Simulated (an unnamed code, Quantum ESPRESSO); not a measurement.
# STM maps of Y2COS MXene, 1 layer, part 3 of 4

What would a tunnelling microscope show on Y2COS MXene, 1 layer at either bias?

Quantum ESPRESSO 7.5; plane-wave DFT, PBE, GBRV ultrasoft pseudopotentials; geometry and cross-check by the unnamed code with PAW datasets.

So far. Step 2 (Relaxation with the unnamed code): The relaxation lowers the energy by 294 meV an atom. Step 4 (Electrostatic potential): The vacuum slopes by 74 meV/Å, alike on both sides: the field of the images of an uncorrected polar slab, so these levels are no clean work functions.

## (5) Denser mesh at fixed density

An energy window needs more k-points and empty bands than the ground state, and tightly converged tails in the vacuum.

Input file nscf.in:

```
&control
  prefix = 'nscf'
  outdir = './out'
  pseudo_dir = './pseudo'
  calculation = 'nscf'
/
&system
  ibrav = 0
  nat = 5
  ntyp = 4
  ecutwfc = 40
  ecutrho = 200
  occupations = 'smearing'
  smearing = 'gaussian'
  degauss = 0.01
  nbnd = 28
/
&electrons
  conv_thr = 1e-09
  mixing_beta = 0.4
  electron_maxstep = 120
  mixing_mode = 'local-TF'
  diago_full_acc = .true.
/
ATOMIC_SPECIES
  S   32.0600  s_pbe_v1.4.uspp.F.UPF
  Y   88.9058  y_pbe_v1.4.uspp.F.UPF
  C   12.0110  c_pbe_v1.2.uspp.F.UPF
  O   15.9990  o_pbe_v1.2.uspp.F.UPF
CELL_PARAMETERS angstrom
  3.47776000001999 0.00000000000000 0.00000000000000
  -1.73888000001000 3.01182850828268 0.00000000000000
  0.00000000000000 0.00000000000000 21.89722030950000
ATOMIC_POSITIONS crystal
  S   0.333333333333 0.666666666667 0.365760642526
  Y   0.666666666667 0.333333333333 0.445469342497
  C   -0.000000000000 0.000000000000 0.509884015675
  Y   0.333333333333 0.666666666667 0.593688202045
  O   0.666666666667 0.333333333333 0.628668202257
K_POINTS automatic
  24 24 1 0 0 0
```

On the command line:

```
> cp -r out/scf.save out/nscf.save
> cp out/scf.xml out/nscf.xml
> OMP_NUM_THREADS=1 mpirun -n 4 pw.x -nk 1 -in nscf.in > nscf.out
```

The program printed:

```text
[banner, memory and clock lines left out]
Program PWSCF v.7.5 starts
[citation notice left out]

[...]
Message from routine setup:
[...]
bravais-lattice index     =            0
     lattice parameter (alat)  =       6.5720  a.u.
     unit-cell volume          =    1547.8021 (a.u.)^3
     number of atoms/cell      =            5
     number of atomic types    =            4
     number of electrons       =        38.00
     number of Kohn-Sham states=           28
     kinetic-energy cutoff     =      40.0000  Ry
     charge density cutoff     =     200.0000  Ry
     Exchange-correlation= SLA  PW   PBE  PBE
                           (   1   4   3   4   0   0   0)

[...]
PseudoPot. # 1 for S  read from file:
     ./pseudo/s_pbe_v1.4.uspp.F.UPF
     Pseudo is Ultrasoft + core correction, Zval =  6.0
     Generated by new atomic code, or converted to UPF format
     Using radial grid of  907 points,  6 beta functions with:
                l(1) =   0
                l(2) =   0
                l(3) =   1
                l(4) =   1
                l(5) =   2
                l(6) =   2
     Q(r) pseudized with  8 coefficients,  rinner =    1.300   1.300   1.300
                                                       1.300   1.300

     PseudoPot. # 2 for Y  read from file:
     ./pseudo/y_pbe_v1.4.uspp.F.UPF
     Pseudo is Ultrasoft + core correction, Zval = 11.0
     Generated by new atomic code, or converted to UPF format
     Using radial grid of  885 points,  6 beta functions with:
                l(1) =   0
                l(2) =   0
                l(3) =   1
                l(4) =   1
                l(5) =   2
                l(6) =   2
     Q(r) pseudized with  8 coefficients,  rinner =    1.200   1.200   1.200
                                                       1.200   1.200

     PseudoPot. # 3 for C  read from file:
     ./pseudo/c_pbe_v1.2.uspp.F.UPF
     Pseudo is Ultrasoft + core correction, Zval =  4.0
     Generated by new atomic code, or converted to UPF format
     Using radial grid of  721 points,  4 beta functions with:
                l(1) =   0
                l(2) =   0
                l(3) =   1
                l(4) =   1
     Q(r) pseudized with  8 coefficients,  rinner =    1.100   1.100   1.100

     PseudoPot. # 4 for O  read from file:
     ./pseudo/o_pbe_v1.2.uspp.F.UPF
     Pseudo is Ultrasoft + core correction, Zval =  6.0
     Generated by new atomic code, or converted to UPF format
     Using radial grid of  737 points,  5 beta functions with:
                l(1) =   0
                l(2) =   0
                l(3) =   1
                l(4) =   1
                l(5) =   2
     Q(r) pseudized with  8 coefficients,  rinner =    0.900   0.900   0.900
                                                       0.900   0.900

     atomic species   valence    mass     pseudopotential
     S                 6.00    32.06000     S ( 1.00)
     Y                11.00    88.90580     Y ( 1.00)
     C                 4.00    12.01100     C ( 1.00)
     O                 6.00    15.99900     O ( 1.00)

      6 Sym. Ops. (no inversion) found

[...]
number of k points=    61  Gaussian smearing, width (Ry)=  0.0100
[...]
Dense  grid:    74017 G-vectors     FFT dimensions: (  30,  30, 192)

     Smooth grid:    52841 G-vectors     FFT dimensions: (  27,  27, 180)

     The potential is recalculated from file :
     ./out/nscf.save/charge-density

     negative rho (up, down):  3.650E-04 0.000E+00
     Starting wfcs are   38 randomized atomic wfcs

     Band Structure Calculation
     Davidson diagonalization with overlap
     c_bands:  1 eigenvalues not converged
     c_bands:  1 eigenvalues not converged
     c_bands:  1 eigenvalues not converged

     ethr =  2.63E-12,  avg # of iterations = 87.4

     End of band structure calculation

          k = 0.0000 0.0000 0.0000 (  6671 PWs)   bands (ev):

   -41.2309 -41.0878 -21.6623 -21.3202 -21.0241 -21.0241 -20.8990 -20.8990
   -17.0400 -12.1348  -9.2297  -3.7828  -3.7828  -3.7669  -2.9790  -1.0704
    -1.0704  -0.9108   0.4782   0.4782   3.0499   3.7911   3.7911   4.2217
     4.6583   4.9336   4.9336   5.3116

          k = 0.0000 0.0481 0.0000 (  6679 PWs)   bands (ev):

   -41.2293 -41.0865 -21.6611 -21.3210 -21.0452 -21.0275 -20.9129 -20.9017
   -17.0189 -12.1201  -9.2251  -3.8536  -3.7669  -3.6813  -2.9623  -1.2552
    -1.0665  -0.7487   0.3650   0.4429   3.0723   3.7559   3.8334   4.2342
     4.5940   4.9412   5.0268   5.3329

[...]
the Fermi energy is    -0.6425 ev
     (compare with:    -0.6314 eV, computed in scf)

[...]
```

Read from the output:

| Property | Result |
| --- | --- |
| Fermi energy | -0.6425 eV |

## (6) States from -1 to 0 eV

plot_num = 10 sums |ψ|² between emin and emax. In the Tersoff-Hamann picture the current is taken as proportional to this sum, best at low bias; filled states show at negative sample bias.

Input file ildos0.in:

```
&inputpp
  prefix = 'nscf'
  outdir = './out'
  filplot = 'ildos0.dat'
  plot_num = 10
  emin = -1.6425
  emax = -0.6425
/
```

On the command line:

```
> OMP_NUM_THREADS=1 mpirun -n 4 pp.x -in ildos0.in > ildos0.out
```

The program printed:

```text
[banner, memory and clock lines left out]
Program POST-PROC v.7.5 starts

          URL

     ./out/nscf.save/

     IMPORTANT: XC functional enforced from input :
     Exchange-correlation= PBE
                           (   1   4   3   4   0   0   0)
     Any further DFT definition will be discarded
     Please, verify this is what you really want

     negative rho (up, down):  3.650E-04 0.000E+00

     Calling punch_plot, plot_num =  10
     Writing data to file  ildos0.dat
     Message from routine chdens:
     namelist plot not found or invalid, exiting
```

This step gave:

- corrugation, -1 to 0 eV, current set at 2.5 Å: 0.6827 Å
- decay constant κ of the states from -1 to 0 eV (the density falls as exp(−2κz)): 1.445 Å⁻¹

Window -1 to 0 eV. Planar mean of the window's density against height over the top atom:

| height over the top atom (Å) | planar mean of the window's density (e/Å³) |
| --- | --- |
| 1.50 | 6.9e-4 |
| 1.70 | 3.9e-4 |
| 1.90 | 2.2e-4 |
| 2.10 | 1.2e-4 |
| 2.30 | 7.0e-5 |
| 2.50 | 3.9e-5 |
| 2.70 | 2.2e-5 |
| 2.90 | 1.3e-5 |
| 3.10 | 7.4e-6 |
| 3.30 | 4.2e-6 |
| 3.50 | 2.3e-6 |
| 3.70 | 1.1e-6 |
| 3.90 | 5.2e-7 |
| 4.10 | 3.5e-7 |
| 4.30 | 3.7e-7 |
| 4.50 | 3.6e-7 |
| 4.70 | 2.2e-7 |
| 4.90 | 1.1e-8 |

Density over a1 and a2. Window -1 to 0 eV about the Fermi level; constant height, 2.5 Å over the top atom.

Ten even steps from '_' (1.63 × 1e-5 e/Å³) to '@' (8.96 × 1e-5 e/Å³), each cell a mean:
```
__________........::::----------------::::........__________
__________..........::::::::::::::::::........______________
____..____......::::..::..::..::::::::......____..__________
................::::::....::....::::............______....__
............____..................__................__......
........::::..........__........::::::............::........
::::....::::........::..........::::..::::::--::--------::::
----::::::......__....__......::::::--------==========--==--
==--::::::::......::......::..::::--========++======++======
==--::..::..............::::::--======++++****++++**++++++==
----::::::::........::::::::----==++++****************++++==
==--::::::::..__::::..::::--====++++****####%%####****++++==
==--::..::::__..::::::----==++++++**####%%%%%%%%##****++++==
--::....::..........::--==++++****##%%%%@@@@%%%%##****++++==
::::..............::--====++****##%%%%@@@@@@%%%%##**++====--
........__........::--====++****##%%%%%%@@%%%%##****++====::
......____....::..::--====++++**##%%%%%%%%####++++====--::..
____..____..__....::======++******######******======--::....
________________..--======++**************++++====--::....__
__________....__..::--====++++++++++++++++====--::::__....__
______________....::--======++++==++==++==----::....________
______________......----======--========--::..::..__________
```
Columns: a1 from 0 to 0.967; rows upwards: a2 from 0 to 0.967.

Tip height over the top atom over a1 and a2. Window -1 to 0 eV about the Fermi level; constant current, set by the mean density at 2.5 Å.

Ten even steps from '_' (2.10 Å) to '@' (2.76 Å), each cell a mean:
```
__..__::..::--====++++**++********++++++++====--::..::__..__
....::..::----======++++++++++++++++++====----::..::::______
....::::::--------========++========----------::::......::..
--::--------==------============------==--------::--::----::
==----------==================--====--------------========--
========----======--======--==--==----========++++++==++++==
++++==++==--====--==--==========--==++++++++**++******++**++
****++==============--============++++********####**##******
****++++==========--==========++++****##########%%########**
****++++++======--========++++****########%%%%%%%%%%########
****++++==========--====++++****######%%%%%%%%%%%%%%%%%%####
##**++====--======--==++++**####%%%%%%@@@@@@@@@@@@%%%%%%%%##
****++++==--==----==++++****####%%%%%%@@@@@@@@@@%%%%%%%%####
**++====--====--====++****##%%%%%%%%@@@@@@@@@@@@%%@@%%%%##**
++====--------====++****####%%%%@@@@@@@@@@@@@@@@@@%%######**
====----------====++****####%%@@@@@@@@@@@@@@@@@@%%%%####**++
==--::::::::--==++++**####%%%%@@@@@@@@@@@@@@@@%%%%####**++==
--::::..::::--==++++**##%%%%%%%%@@%%%%@@@@%%%%%%##****++==--
::..::::..::--====****######%%%%%%%%%%%%%%%%####****++==--::
..____..::::--==++++**######%%%%%%%%%%%%######**++++==--::..
________::::--==++++****################******++====::::..__
______....----====++********##**##********++====----....____
```
Columns: a1 from 0 to 0.967; rows upwards: a2 from 0 to 0.967.

Density of the states in the window in the ca plane at fractional y = 0.333, with atoms of Y and O within 0.2 Å of it.

Ten steps, logarithmic in the rise over the least value, from '0' (0.00 Å⁻³) to '9' (0.26 Å⁻³), each cell a mean:
```
00000000000000012356666666666654323433210000
00000000000000001244556777655543136776310000
00000000000000001133445677755442158997420000
00000000000000001234456777655542147997420000
00000000000000012345666666666554224554210000
00000000000000012467776555666665322222100000
00000000000000013578876556677776422111000000
00000000000000013578876556777776531110000000
00000000000000013567876555677765422111000000
```
Columns run along c (16.0 Å, from fractional 0.04 to 0.77 of the cell), rows up along a (3.5 Å). Atoms in or near the plane, at fractional coordinates: Y at (0.45, 0.67), O at (0.63, 0.67).

Shared out to the nearest atoms, the density of the states in the window has 42 % on C; its largest share on one atom is 42 % (C3), and it takes 3 of the 5 atoms to pass 80 %.

## (7) Image for the window 0 to 1 eV

Input file ildos1.in:

```
&inputpp
  prefix = 'nscf'
  outdir = './out'
  filplot = 'ildos1.dat'
  plot_num = 10
  emin = -0.6425
  emax = 0.3575
/
```

On the command line:

```
> OMP_NUM_THREADS=1 mpirun -n 4 pp.x -in ildos1.in > ildos1.out
```

Numbers from this step:

* corrugation, 0 to 1 eV, current set at 2.5 Å: 0.6999 Å
* decay constant κ of the states from 0 to 1 eV (the density falls as exp(−2κz)): 1.275 Å⁻¹

Window 0 to 1 eV. Planar mean of the window's density against height over the top atom:

| height over the top atom (Å) | planar mean of the window's density (e/Å³) |
| --- | --- |
| 1.50 | 1.5e-4 |
| 1.70 | 8.8e-5 |
| 1.90 | 5.3e-5 |
| 2.10 | 3.1e-5 |
| 2.30 | 1.9e-5 |
| 2.50 | 1.1e-5 |
| 2.70 | 6.8e-6 |
| 2.90 | 4.1e-6 |
| 3.10 | 2.5e-6 |
| 3.30 | 1.5e-6 |
| 3.50 | 9.2e-7 |
| 3.70 | 5.3e-7 |
| 3.90 | 2.9e-7 |
| 4.10 | 1.7e-7 |
| 4.30 | 1.2e-7 |
| 4.50 | 9.5e-8 |
| 4.70 | 7.4e-8 |
| 4.90 | 3.9e-8 |

Density over a1 and a2. Window 0 to 1 eV about the Fermi level; constant height, 2.5 Å over the top atom.

Values in units of 1e-5 e/Å³, 12 rows by 16 columns, each cell a mean:
```
0.7 0.8 0.7 0.8 0.9 1.1 1.2 1.1 1.2 1.1 1.1 0.9 0.8 0.8 0.7 0.7
0.7 0.8 0.8 0.9 1.0 1.0 1.0 1.0 1.1 1.0 0.9 0.9 0.7 0.8 0.7 0.8
1.0 0.8 0.9 0.9 1.0 0.9 0.9 0.9 1.0 0.9 0.9 0.8 1.0 0.9 0.9 0.9
1.0 1.0 1.1 1.0 1.0 1.0 0.9 0.9 1.0 1.0 1.1 1.0 1.0 1.1 1.1 1.0
1.2 1.2 1.0 0.9 0.9 1.0 0.8 1.0 1.1 1.2 1.3 1.3 1.4 1.4 1.3 1.3
1.2 1.1 1.0 0.9 1.0 0.9 1.0 1.1 1.2 1.4 1.6 1.7 1.6 1.7 1.6 1.4
1.2 1.1 1.1 0.9 1.0 1.1 1.2 1.3 1.5 1.6 1.7 1.8 1.8 1.7 1.6 1.4
1.1 1.0 0.9 0.9 0.9 1.1 1.3 1.5 1.6 1.7 1.8 1.9 1.7 1.6 1.6 1.4
1.0 0.7 0.8 0.8 0.9 1.1 1.3 1.7 1.7 1.8 1.8 1.8 1.7 1.7 1.3 1.1
0.8 0.8 0.7 0.9 1.0 1.2 1.3 1.6 1.7 1.7 1.7 1.7 1.5 1.3 1.1 0.9
0.7 0.7 0.7 0.9 0.9 1.1 1.3 1.6 1.6 1.6 1.6 1.4 1.2 1.0 0.9 0.8
0.7 0.7 0.7 0.9 1.0 1.0 1.3 1.4 1.3 1.3 1.3 1.1 1.0 0.8 0.7 0.7
```
Columns: a1 from 0 to 0.967; rows upwards: a2 from 0 to 0.967.

Tip height over the top atom over a1 and a2. Window 0 to 1 eV about the Fermi level; constant current, set by the mean density at 2.5 Å.

Ten even steps from '_' (2.16 Å) to '@' (2.75 Å), each cell a mean:
```
::....::::----====++++**++**++++**++**++++====----::::__..::
....::::----======++++****++++++**++++========--::::::......
..::::------====++++==++++**++++==++++====----==::::..::::::
==----==----==--++++============++++--==----==----==--------
==========--========++====++========--==========--========--
========++++==++++========--++++==++==========++============
==++++++++++==++--==++--++======++++++++++++++++++****++++++
********==========--==--========**++****++**********##++****
**++**++++==================++++**++******%%**##%%****%%****
##**++++++====++==========++++++******##**####%%####**####**
%%++++++++====++++====++++++++##****########%%%%##%%######**
##++****==++======**==******##**%%####%%%%%%@@%%%%%%####%%**
**++++++++====--++++++**++**######%%%%%%%%%%%%%%%%%%######**
****++========--==++++******####%%%%%%%%%%%%%%%%%%%%######**
==++====----======++++**##**##%%%%%%%%%%@@%%%%%%%%######****
========----========##**##**##%%%%%%%%%%%%%%%%%%####**##**++
++------------++====++####%%%%%%%%%%%%%%%%%%%%%%%%**##++++==
----::..::==----==++****######%%%%%%%%%%%%########****++==--
::::::::..--======****##****######%%########**##****======--
..__....::::======++++**%%**############**%%**++++======--::
::......::::==--====##******##**##************======--::::..
__::......==--++====++******######******++++==++--==......::
```
Columns: a1 from 0 to 0.967; rows upwards: a2 from 0 to 0.967.

## (8) States from -0.3 to 0 eV

Input file ildos2.in:

```
&inputpp
  prefix = 'nscf'
  outdir = './out'
  filplot = 'ildos2.dat'
  plot_num = 10
  emin = -0.9425
  emax = -0.6425
/
```

On the command line:

```
> OMP_NUM_THREADS=1 mpirun -n 4 pp.x -in ildos2.in > ildos2.out
```

Read from the output:

```
corrugation, -0.3 to 0 eV, current set at 2.5 Å                                   : 0.6873 Å
decay constant κ of the states from -0.3 to 0 eV (the density falls as exp(−2κz)) : 1.400 Å⁻¹
```

Window -0.3 to 0 eV. Planar mean of the window's density against height over the top atom:

| height over the top atom (Å) | planar mean of the window's density (e/Å³) |
| --- | --- |
| 1.50 | 1.7e-4 |
| 1.70 | 9.3e-5 |
| 1.90 | 5.3e-5 |
| 2.10 | 3.0e-5 |
| 2.30 | 1.7e-5 |
| 2.50 | 9.7e-6 |
| 2.70 | 5.6e-6 |
| 2.90 | 3.2e-6 |
| 3.10 | 1.9e-6 |
| 3.30 | 1.1e-6 |
| 3.50 | 6.1e-7 |
| 3.70 | 3.0e-7 |
| 3.90 | 1.5e-7 |
| 4.10 | 1.1e-7 |
| 4.30 | 1.0e-7 |
| 4.50 | 9.6e-8 |
| 4.70 | 5.8e-8 |
| 4.90 | 3.2e-9 |

Tip height over the top atom over a1 and a2. Window -0.3 to 0 eV about the Fermi level; constant current, set by the mean density at 2.5 Å.

Values in Å, 12 rows by 16 columns, each cell a mean:
```
2.19 2.23 2.26 2.33 2.40 2.45 2.47 2.48 2.48 2.47 2.43 2.37 2.30 2.25 2.20 2.18
2.26 2.27 2.29 2.32 2.34 2.37 2.39 2.40 2.38 2.35 2.34 2.31 2.27 2.27 2.25 2.26
2.37 2.35 2.33 2.35 2.33 2.36 2.36 2.36 2.32 2.35 2.35 2.36 2.37 2.39 2.40 2.39
2.45 2.42 2.36 2.35 2.33 2.31 2.34 2.35 2.34 2.39 2.43 2.47 2.49 2.51 2.51 2.49
2.52 2.45 2.39 2.37 2.35 2.35 2.37 2.38 2.44 2.51 2.56 2.59 2.62 2.61 2.60 2.57
2.54 2.46 2.40 2.35 2.32 2.37 2.40 2.47 2.55 2.60 2.64 2.67 2.68 2.67 2.64 2.60
2.53 2.45 2.35 2.34 2.34 2.39 2.48 2.56 2.64 2.67 2.71 2.73 2.72 2.70 2.66 2.61
2.50 2.40 2.33 2.34 2.37 2.47 2.56 2.62 2.69 2.71 2.75 2.75 2.72 2.70 2.64 2.58
2.40 2.32 2.30 2.33 2.41 2.52 2.59 2.66 2.72 2.73 2.74 2.73 2.71 2.65 2.59 2.51
2.31 2.26 2.26 2.35 2.44 2.53 2.62 2.66 2.71 2.70 2.71 2.69 2.65 2.59 2.51 2.41
2.21 2.21 2.26 2.36 2.45 2.53 2.59 2.63 2.65 2.65 2.63 2.60 2.55 2.48 2.39 2.28
2.16 2.18 2.26 2.35 2.42 2.50 2.55 2.58 2.59 2.58 2.55 2.49 2.43 2.36 2.25 2.18
```
Columns: a1 from 0 to 0.967; rows upwards: a2 from 0 to 0.967.

[end of part 3 of 4]

[Logs are printed without paths, hosts, clocks, repeated set-up lines and the standing remarks that a program may print on its own settings, such as how far it seeks lower states.]

[Hosts, paths, dates, database ids (printed as entryN), source tags and the programs' standing remarks are cut or masked in the printed files.]

[Maps of the electrostatic potential energy from the unnamed code leave out the sawtooth potential of an applied field or a dipole correction, so their vacuum need not be flat; planar profiles and work functions include it.]
